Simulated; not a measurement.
Records of electronic-structure calculations.

### Relaxing random alloy of the hcp Co-W line, x = 0.0156 (64 atoms)

The cell holds 64 atoms: 63 Co and 1 W. Cell: a = 10.002 Å, b = 10.002 Å, c = 8.066 Å, α = 90.0°, β = 90.0°, γ = 120.0°. It derives from Co (hcp Co-W) and W, repeated 4×4×2. hcp Co-W: 64 atoms, 1 of 64 Co sites given to W at random, cell and internal coordinates interpolated linearly between the end members (Vegard's rule), displaced by a Gaussian of 0.02 Å. Lattice constants are starting values near those of PBE; then relaxed.

* method: Kohn-Sham DFT, PBE, PAW (set soft_2), plane waves (and 2 further levels or steps)
* program: unnamed code
* settings of one run: cutoff 420 eV, 2×2×2 k-mesh, Fermi-Dirac occupations, smearing width 0.1 eV, collinear spin, threads 5, repeats 1×1×1, PAW set soft 2, starting moments on Co, summing to 107.1 μB
* cost: 5 runs, 2 min in all on 1 × NVIDIA H100 80GB HBM3 with 5 threads of AMD EPYC 7R13 (Zen 3), shared host (the runs of this entry)
* notes: The run is spin-polarised, with a total moment of 97.46 μB a cell (absolute 108.85). 371 levels are partly filled, by over 2 % (on the run’s k-points), as in a metal. The change to functional PBEsol moves the forces by 3.6 meV/Å r.m.s. Left aside here: functional r2SCAN (500 eV) (56 meV/Å). The host structure and its lattice constant were typed by rule, without a check against the phase diagram. The levels lack spin–orbit coupling, which is large for the heavy elements here.
* energy change in the relaxation: -7.297 meV/atom
* r.m.s. displacement: 0.037 Å
* largest displacement: 0.086 Å
* free energy per atom: -5208.3296 eV/atom
* density: 9.259 g/cm³
* pressure: -0.001232 GPa
* r.m.s. force component: 0.00054 eV/Å
* wall time of the 5 DFT runs: 2 min

Relaxation lowers the energy by 7.30 meV/atom and moves atoms by 0.037 Å r.m.s.; the r.m.s. force component goes from 0.24 to 5.4e-4 eV/Å. Displacements are taken in the final cell, so they leave out its strain. By the final cutoffs no bond was broken or made. The cell grew by 0.2 % in volume.

[Hosts, paths, dates, database ids (printed as entryN), source tags and the programs' standing remarks are cut or masked in the printed files.]
